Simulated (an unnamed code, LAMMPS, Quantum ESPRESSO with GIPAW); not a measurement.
# Melt-quench, DFT and GIPAW on a model borate glass, part 2 of 3

LAMMPS, the unnamed code and Quantum ESPRESSO with GIPAW; PBE.

So far: Melt and quench; Relaxation by DFT.

### Step 3. Field gradients

Quadrupolar couplings follow from the ground-state density, with its shape near the nuclei restored by PAW, so they come from a single point.

This step: DFT, PBE, plane waves, default PAW files, scalar-relativistic, field gradients, on the relaxed atoms.

Input file input.yaml:

```yaml
crystal:
  lattice:
    - [7.35487319, 0.0, 0.0]
    - [0.0, 7.35487319, 0.0]
    - [0.0, 0.0, 7.35487319]
  atoms:
    - { symbol: B, position: [0.60146997, -0.00899816, 0.29613222] }
    - { symbol: B, position: [0.2182451, 0.45349199, 0.89439508] }
[... 27 atom lines left out ...]
    - { symbol: O, position: [0.39165447, -0.00732206, 0.84110411] }
    - { symbol: O, position: [0.72191602, 0.44631235, 0.83401557] }
    - { symbol: O, position: [0.86336048, 0.11338388, 0.60177413] }
    - { symbol: O, position: [0.71587015, 0.0376784, 0.87601565] }
    - { symbol: O, position: [-0.00727431, 0.88575941, 0.4001822] }
    - { symbol: O, position: [0.57633846, 0.50534434, 0.1264883] }
  symmetry: { detect: false }
kpoints:
  mp_grid: { grid: [2, 2, 2] }
scf:
  occupations: { method: fixed }
hamiltonian:
  xc: pbe
  pseudopotentials: { kind: paw, frozen_core: stored }
output:
  forces: true
  stress: true
  efg: { quadrupole_moments_barn: { B: 0.04059, Ca: -0.0408, O: -0.02558 } }
```

Started as:

```sh
$ dft run input.yaml --threads 2 --pin off --max-ram 5120MiB --backend cpu --events-out ev --progress --plain --runs-dir out
```

The program printed:

```text
[... set-up, SCF cycles and energies left out ...]
--- PAW observables at the nuclei: V_zz in 10²¹ V/m², potentials from the cell's mean, atoms counted from 1 ---
  atom   1  B  V_zz =    +2.443037   η = 0.4691   by run symmetry: not_imposed   C_q = +2.3977 MHz
            electrostatic potential = -321.411569 V   contact ρ = none
  atom   2  B  V_zz =    +2.343867   η = 0.7897   by run symmetry: not_imposed   C_q = +2.3004 MHz
            electrostatic potential = -321.197099 V   contact ρ = none
  atom   3  B  V_zz =    +2.579041   η = 0.0132   by run symmetry: not_imposed   C_q = +2.5312 MHz
            electrostatic potential = -320.067401 V   contact ρ = none
  atom   4  B  V_zz =    +2.441760   η = 0.5192   by run symmetry: not_imposed   C_q = +2.3965 MHz
            electrostatic potential = -321.095211 V   contact ρ = none
  atom   5  B  V_zz =    +0.266420   η = 0.3767   by run symmetry: not_imposed   C_q = +0.2615 MHz
            electrostatic potential = -319.802306 V   contact ρ = none
  atom   6  B  V_zz =    +2.608772   η = 0.4014   by run symmetry: not_imposed   C_q = +2.5604 MHz
            electrostatic potential = -320.661826 V   contact ρ = none
  atom   7  B  V_zz =    -1.178892   η = 0.7386   by run symmetry: not_imposed   C_q = -1.1570 MHz
            electrostatic potential = -320.561300 V   contact ρ = none
  atom   8  B  V_zz =    -1.174570   η = 0.9689   by run symmetry: not_imposed   C_q = -1.1528 MHz
            electrostatic potential = -320.561035 V   contact ρ = none
  atom   9  B  V_zz =    +2.241932   η = 0.5990   by run symmetry: not_imposed   C_q = +2.2004 MHz
            electrostatic potential = -321.117605 V   contact ρ = none
  atom  10  B  V_zz =    +2.217252   η = 0.8216   by run symmetry: not_imposed   C_q = +2.1761 MHz
            electrostatic potential = -321.343532 V   contact ρ = none
  atom  11  Ca V_zz =    +3.262761   η = 0.7003   by run symmetry: not_imposed   C_q = -3.2188 MHz
            electrostatic potential = -2212.651859 V   contact ρ = none
  atom  12  Ca V_zz =    +2.588915   η = 0.1192   by run symmetry: not_imposed   C_q = -2.5541 MHz
            electrostatic potential = -2213.781875 V   contact ρ = none
  atom  13  Ca V_zz =    -4.277427   η = 0.7480   by run symmetry: not_imposed   C_q = +4.2199 MHz
            electrostatic potential = -2213.452947 V   contact ρ = none
  atom  14  Ca V_zz =    +5.269093   η = 0.7060   by run symmetry: not_imposed   C_q = -5.1982 MHz
            electrostatic potential = -2212.774454 V   contact ρ = none
  atom  15  Ca V_zz =    -3.678051   η = 0.8090   by run symmetry: not_imposed   C_q = +3.6285 MHz
            electrostatic potential = -2213.251922 V   contact ρ = none
  atom  16  O  V_zz =   +10.642798   η = 0.4023   by run symmetry: not_imposed   C_q = -6.5828 MHz
            electrostatic potential = -620.102413 V   contact ρ = none
  atom  17  O  V_zz =    -5.976454   η = 0.8040   by run symmetry: not_imposed   C_q = +3.6966 MHz
            electrostatic potential = -621.106889 V   contact ρ = none
  atom  18  O  V_zz =    -5.442723   η = 0.7964   by run symmetry: not_imposed   C_q = +3.3664 MHz
            electrostatic potential = -621.032008 V   contact ρ = none
  atom  19  O  V_zz =   +10.716852   η = 0.3285   by run symmetry: not_imposed   C_q = -6.6286 MHz
            electrostatic potential = -619.632036 V   contact ρ = none
  atom  20  O  V_zz =    +9.176897   η = 0.6523   by run symmetry: not_imposed   C_q = -5.6761 MHz
            electrostatic potential = -618.917013 V   contact ρ = none
  atom  21  O  V_zz =    +9.139706   η = 0.7516   by run symmetry: not_imposed   C_q = -5.6531 MHz
            electrostatic potential = -619.082153 V   contact ρ = none
  atom  22  O  V_zz =    +9.025724   η = 0.6308   by run symmetry: not_imposed   C_q = -5.5826 MHz
            electrostatic potential = -620.246435 V   contact ρ = none
  atom  23  O  V_zz =    +9.295500   η = 0.3845   by run symmetry: not_imposed   C_q = -5.7495 MHz
            electrostatic potential = -619.527045 V   contact ρ = none
  atom  24  O  V_zz =   +11.115658   η = 0.4826   by run symmetry: not_imposed   C_q = -6.8753 MHz
            electrostatic potential = -620.608088 V   contact ρ = none
  atom  25  O  V_zz =    +9.754949   η = 0.8015   by run symmetry: not_imposed   C_q = -6.0336 MHz
[...]
atom  26  O  V_zz =    -5.450983   η = 0.6993   by run symmetry: not_imposed   C_q = +3.3716 MHz
[...]
atom  27  O  V_zz =    -6.679086   η = 0.4156   by run symmetry: not_imposed   C_q = +4.1312 MHz
[...]
atom  28  O  V_zz =    -7.600648   η = 0.3666   by run symmetry: not_imposed   C_q = +4.7012 MHz
            electrostatic potential = -620.743089 V   contact ρ = none
  atom  29  O  V_zz =   +10.579244   η = 0.4349   by run symmetry: not_imposed   C_q = -6.5435 MHz
            electrostatic potential = -619.188437 V   contact ρ = none
  atom  30  O  V_zz =    +5.944711   η = 0.0598   by run symmetry: not_imposed   C_q = -3.6769 MHz
            electrostatic potential = -621.602722 V   contact ρ = none
  atom  31  O  V_zz =    +6.513068   η = 0.2337   by run symmetry: not_imposed   C_q = -4.0285 MHz
            electrostatic potential = -621.697907 V   contact ρ = none
  atom  32  O  V_zz =    +9.721775   η = 0.3588   by run symmetry: not_imposed   C_q = -6.0131 MHz
            electrostatic potential = -619.647627 V   contact ρ = none
  atom  33  O  V_zz =    +8.955904   η = 0.9454   by run symmetry: not_imposed   C_q = -5.5394 MHz
            electrostatic potential = -620.102579 V   contact ρ = none
  atom  34  O  V_zz =    +9.988036   η = 0.4768   by run symmetry: not_imposed   C_q = -6.1778 MHz
            electrostatic potential = -619.972574 V   contact ρ = none
  atom  35  O  V_zz =   +11.635994   η = 0.6848   by run symmetry: not_imposed   C_q = -7.1971 MHz
            electrostatic potential = -620.188038 V   contact ρ = none
```

It took 15 s on 2 threads of Intel Xeon at 2.30GHz, shared host; peak memory 0.96 GiB.

The largest coupling is 7.2 MHz, on O35 (bridging B-O-B).

### Step 4. Ground state in pw.x

gipaw.x reads the ground state of pw.x, so the SCF is repeated there with files that carry the core reconstruction and a tight threshold. One k-point at (¼, ¼, ¼) stands for the zone, which converges faster than Γ at the same cost.

A patched development version of Quantum ESPRESSO. The PAW files were made with ld1.x from the pslibrary 1.0.0 recipes, with GIPAW reconstruction switched on.

Input file scf.in:

```
&control
  calculation = 'scf'
  prefix = 'x'
  outdir = './tmp/'
  pseudo_dir = './'
/
&system
  ibrav = 0
  nat = 35
  ntyp = 3
  ecutwfc = 50
  ecutrho = 330
  nbnd = 100
  nosym = .true.
/
&electrons
  conv_thr = 1.0d-09
  mixing_beta = 0.7
  electron_maxstep = 100
/
ATOMIC_SPECIES
  B 10.810 B.pbe-n-kjpaw_psl.1.0.0-gipaw.UPF
  Ca 40.078 Ca.pbe-spn-kjpaw_psl.1.0.0-gipaw.UPF
  O 15.999 O.pbe-n-kjpaw_psl.1.0.0-gipaw.UPF
CELL_PARAMETERS angstrom
  7.35487319 0.00000000 0.00000000
  0.00000000 7.35487319 0.00000000
  0.00000000 0.00000000 7.35487319
ATOMIC_POSITIONS crystal
  B 0.60146997 -0.00899816 0.29613222
  B 0.21824510 0.45349199 0.89439508
  B 0.04405383 0.77641421 0.91435835
  B 0.49442248 0.46620363 0.28964710
  B 0.92206662 0.07346068 0.41401944
  B 0.84511702 0.00081506 0.74995431
  B 0.57312405 0.53609922 0.92158595
  B 0.54488538 0.91266709 0.93296650
  B 0.17869532 0.35204237 0.40258953
  B -0.01703676 0.77511974 0.24568853
  Ca 0.37001048 0.73403074 0.62221766
  Ca 0.84882699 0.34276187 0.09040502
  Ca 0.25976985 0.09903070 0.09892510
  Ca 0.86089372 0.57266759 0.57389584
  Ca 0.53883117 0.21874611 0.66622094
  O 0.52463525 0.93233342 0.13361491
  O 0.11269832 0.31569344 0.94425897
  O 0.15577681 0.46979018 0.53709552
  O 0.06088647 0.20897639 0.34702834
  O 0.95573020 0.84501213 0.76350602
  O 0.03798854 0.86358442 0.08010354
  O 0.39991207 0.43791280 0.84897558
  O 0.33330068 0.35545746 0.28384458
  O 0.57081901 0.72774869 0.86958066
  O 0.76441688 0.09444026 0.28765912
  O -0.06746564 0.60321144 0.25129144
  O 0.51025013 0.96723791 0.45373326
  O 0.56517559 0.50717507 0.45529542
  O 0.15357722 0.63408523 0.87862710
  O 0.39165447 -0.00732206 0.84110411
  O 0.72191602 0.44631235 0.83401557
  O 0.86336048 0.11338388 0.60177413
  O 0.71587015 0.03767840 0.87601565
  O -0.00727431 0.88575941 0.40018220
  O 0.57633846 0.50534434 0.12648830
K_POINTS crystal
  1
  0.25 0.25 0.25 1
```

Started as:

```sh
$ mpirun -np 4 pw.x -in scf.in > scf.out
```

The program printed:

```text
WARNING: with nosym the typed k points are used as they stand, and they do not fill a uniform mesh. If they are an irreducible set, use K_POINTS automatic, or type the whole mesh

     bravais-lattice index     =            0
     lattice parameter (alat)  =      13.8987  a.u.
     unit-cell volume          =    2684.8632 (a.u.)^3
     number of atoms/cell      =           35
     number of atomic types    =            3
     number of electrons       =       200.00
     number of Kohn-Sham states=          100
     kinetic-energy cutoff     =      50.0000  Ry
     charge density cutoff     =     330.0000  Ry
     scf convergence threshold =      1.0E-09
     mixing beta               =       0.7000
     number of iterations used =            8  plain     mixing
     Exchange-correlation= SLA-PW-PBX-PBC
                           (   1   4   3   4   0   0   0)
[...]
B                 3.00    10.81000     B ( 1.00)
     Ca               10.00    40.07800     Ca( 1.00)
     O                 6.00    15.99900     O ( 1.00)

     No symmetry found
[...]
number of k points=     1
[...]
Dense  grid:   271985 G-vectors     FFT dimensions: (  81,  81,  81)

     Smooth grid:   128203 G-vectors     FFT dimensions: (  64,  64,  64)

     Check: negative core charge=   -0.000004

     Initial potential from superposition of free atoms

     starting charge     199.9729, renormalised to     200.0000
     Starting wfcs are  160 randomized atomic wfcs

     Self-consistent Calculation

     iteration #  1     ecut=    50.00 Ry     beta= 0.70
     Davidson diagonalization with overlap
     ethr =  1.00E-02,  avg # of iterations =  2.0

     total energy              =   -1614.46292120 Ry
     estimated scf accuracy    <       7.94929299 Ry

     iteration #  2     ecut=    50.00 Ry     beta= 0.70
     Davidson diagonalization with overlap
     ethr =  3.97E-03,  avg # of iterations =  7.0

     negative rho (up, down):  1.091E-04 0.000E+00

     total energy              =   -1617.89016074 Ry
     estimated scf accuracy    <       5.25601872 Ry

     iteration #  3     ecut=    50.00 Ry     beta= 0.70
     Davidson diagonalization with overlap
     ethr =  2.63E-03,  avg # of iterations =  6.0

     negative rho (up, down):  1.200E-04 0.000E+00

     total energy              =   -1618.96374497 Ry
     estimated scf accuracy    <       0.62737397 Ry

     iteration #  4     ecut=    50.00 Ry     beta= 0.70
     Davidson diagonalization with overlap
     ethr =  3.14E-04,  avg # of iterations =  5.0

     negative rho (up, down):  3.104E-05 0.000E+00

     total energy              =   -1619.21937010 Ry
     estimated scf accuracy    <       0.18662027 Ry

     iteration #  5     ecut=    50.00 Ry     beta= 0.70
     Davidson diagonalization with overlap
     ethr =  9.33E-05,  avg # of iterations =  5.0

     negative rho (up, down):  8.644E-07 0.000E+00

     total energy              =   -1619.25515283 Ry
     estimated scf accuracy    <       0.03824276 Ry

     iteration #  6     ecut=    50.00 Ry     beta= 0.70
     Davidson diagonalization with overlap
     ethr =  1.91E-05,  avg # of iterations = 10.0

     negative rho (up, down):  8.371E-05 0.000E+00

     total energy              =   -1619.29822545 Ry
     estimated scf accuracy    <       0.07936560 Ry

[...]
negative rho (up, down):  1.740E-04 0.000E+00

[...]
total energy              =   -1619.30762263 Ry
[...]
iteration # 22     ecut=    50.00 Ry     beta= 0.70
     Davidson diagonalization with overlap
     ethr =  2.05E-11,  avg # of iterations = 10.0

     negative rho (up, down):  1.222E-04 0.000E+00

     total energy              =   -1619.30762269 Ry
     estimated scf accuracy    <       0.00000003 Ry

     iteration # 23     ecut=    50.00 Ry     beta= 0.70
     Davidson diagonalization with overlap
     ethr =  1.59E-11,  avg # of iterations =  1.0

     negative rho (up, down):  1.223E-04 0.000E+00

     total energy              =   -1619.30762268 Ry
     estimated scf accuracy    <       0.00000002 Ry

     iteration # 24     ecut=    50.00 Ry     beta= 0.70
     Davidson diagonalization with overlap
     ethr =  8.42E-12,  avg # of iterations =  4.0

     negative rho (up, down):  1.223E-04 0.000E+00

     End of self-consistent calculation
     [one-electron energies left out]

!    total energy              =   -1619.30762268 Ry
     total all-electron energy =    -10314.993890 Ry
     estimated scf accuracy    <          9.5E-10 Ry

     The total energy is the sum of the following terms:
     one-electron contribution =    -442.75336712 Ry
     hartree contribution      =     328.61319720 Ry
     xc contribution           =    -241.77484429 Ry
     ewald contribution        =    -719.78846228 Ry
     one-center paw contrib.   =    -543.60414619 Ry

     convergence has been achieved in  24 iterations
[...]
JOB DONE.
```

(Continued in part 3 of 3.)

[Banner, clock, file and message-heading lines were taken out of the pw.x and gipaw.x logs.]

[Logs are printed without paths, hosts, clocks, repeated set-up lines and the standing remarks that a program may print on its own settings, such as how far it seeks lower states.]

[Hosts, paths, dates, database ids (printed as entryN), source tags and the programs' standing remarks are cut or masked in the printed files.]

[Where a shifted k mesh is named, it is that of the shielding runs; field gradients and relaxations by the unnamed code can have run on the unshifted mesh.]

[This study's Quantum ESPRESSO runs used a patched development version (8.0dev).]
